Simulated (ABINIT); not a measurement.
Entries from a set of simulations; values are calculated unless marked as measured.

```xyz
2
Lattice="3.692 0.000 0.000 0.000 3.692 0.000 0.000 0.000 3.692" Properties=species:S:1:pos:R:3 pbc="T T T" subject="HgTe (Pm-3m): zone-centre phonons" method="DFT LDA, scalar-relativistic, plane waves, PseudoDojo norm-conserving pseudopotentials" program="ABINIT 10.8.3" settings_of_one_run="cutoff 34 Ha, 8×8×8 k-mesh, nonlocal form Legendre, fermi-dirac occupations, smearing width 0.01 Ha, q point (0, 0, 0), tolvrs 1.00e-10" notes="The structure was built from a prototype and need not be the compound’s stable phase. These are harmonic frequencies: anharmonic shifts and widths and the lattice’s thermal expansion are left out. Spin-orbit coupling is left out, which can matter for the heavy elements here. In a metal the frequencies hang on the k mesh and the smearing, most of all near Kohn anomalies." space_group_after_relaxation="Pm-3m" volume_per_atom="25.2 Å³" highest_optical_zone_centre_mode_no_lo_to_term="63.5 cm⁻¹" imaginary_optical_modes_at_the_zone_centre_no_q_mesh_in_this_session="none"
Hg    0.000    0.000    0.000
Te    1.846    1.846    1.846
```

Measured cost of this study's runs, whether or not they are used above (ABINIT, LDA, HgTe, 2 atoms), on shared hosts:

| run | k-mesh | cutoff | hardware | runs | wall time |
| --- | --- | --- | --- | --- | --- |
| single point | 6×6×6 | 34 Ha | 4 MPI ranks of Arm Neoverse V2 | 1 | 13 s |
| relax cell and atoms | 4×4×4 | 34 Ha | 4 MPI ranks of Arm Neoverse V2 | 2 | 13 to 67 s each |
| relax cell and atoms | 8×8×8 | 42 Ha | 4 MPI ranks of Arm Neoverse V2 | 1 | 2.5 min |
| single point | 8×8×8 | 34 Ha | 4 MPI ranks of Arm Neoverse V2 | 1 | 26 s |
| zone-centre linear response | 8×8×8 | 34 Ha | 4 MPI ranks of Arm Neoverse V2 | 1 | 1.8 min |
| zone-centre analysis | 8×8×8 | 34 Ha | 1 thread of Arm Neoverse V2 | 1 | 0.55 s |

Each time is that of one step. Some steps read the files of earlier runs, which need not all be listed here.

[Host names and launcher messages were left out of these logs when they were recorded.]

[Logs are printed without paths, hosts, clocks, repeated set-up lines and the standing remarks that a program may print on its own settings, such as how far it seeks lower states.]

[Hosts, paths, dates, database ids (printed as entryN), source tags and the programs' standing remarks are cut or masked in the printed files.]
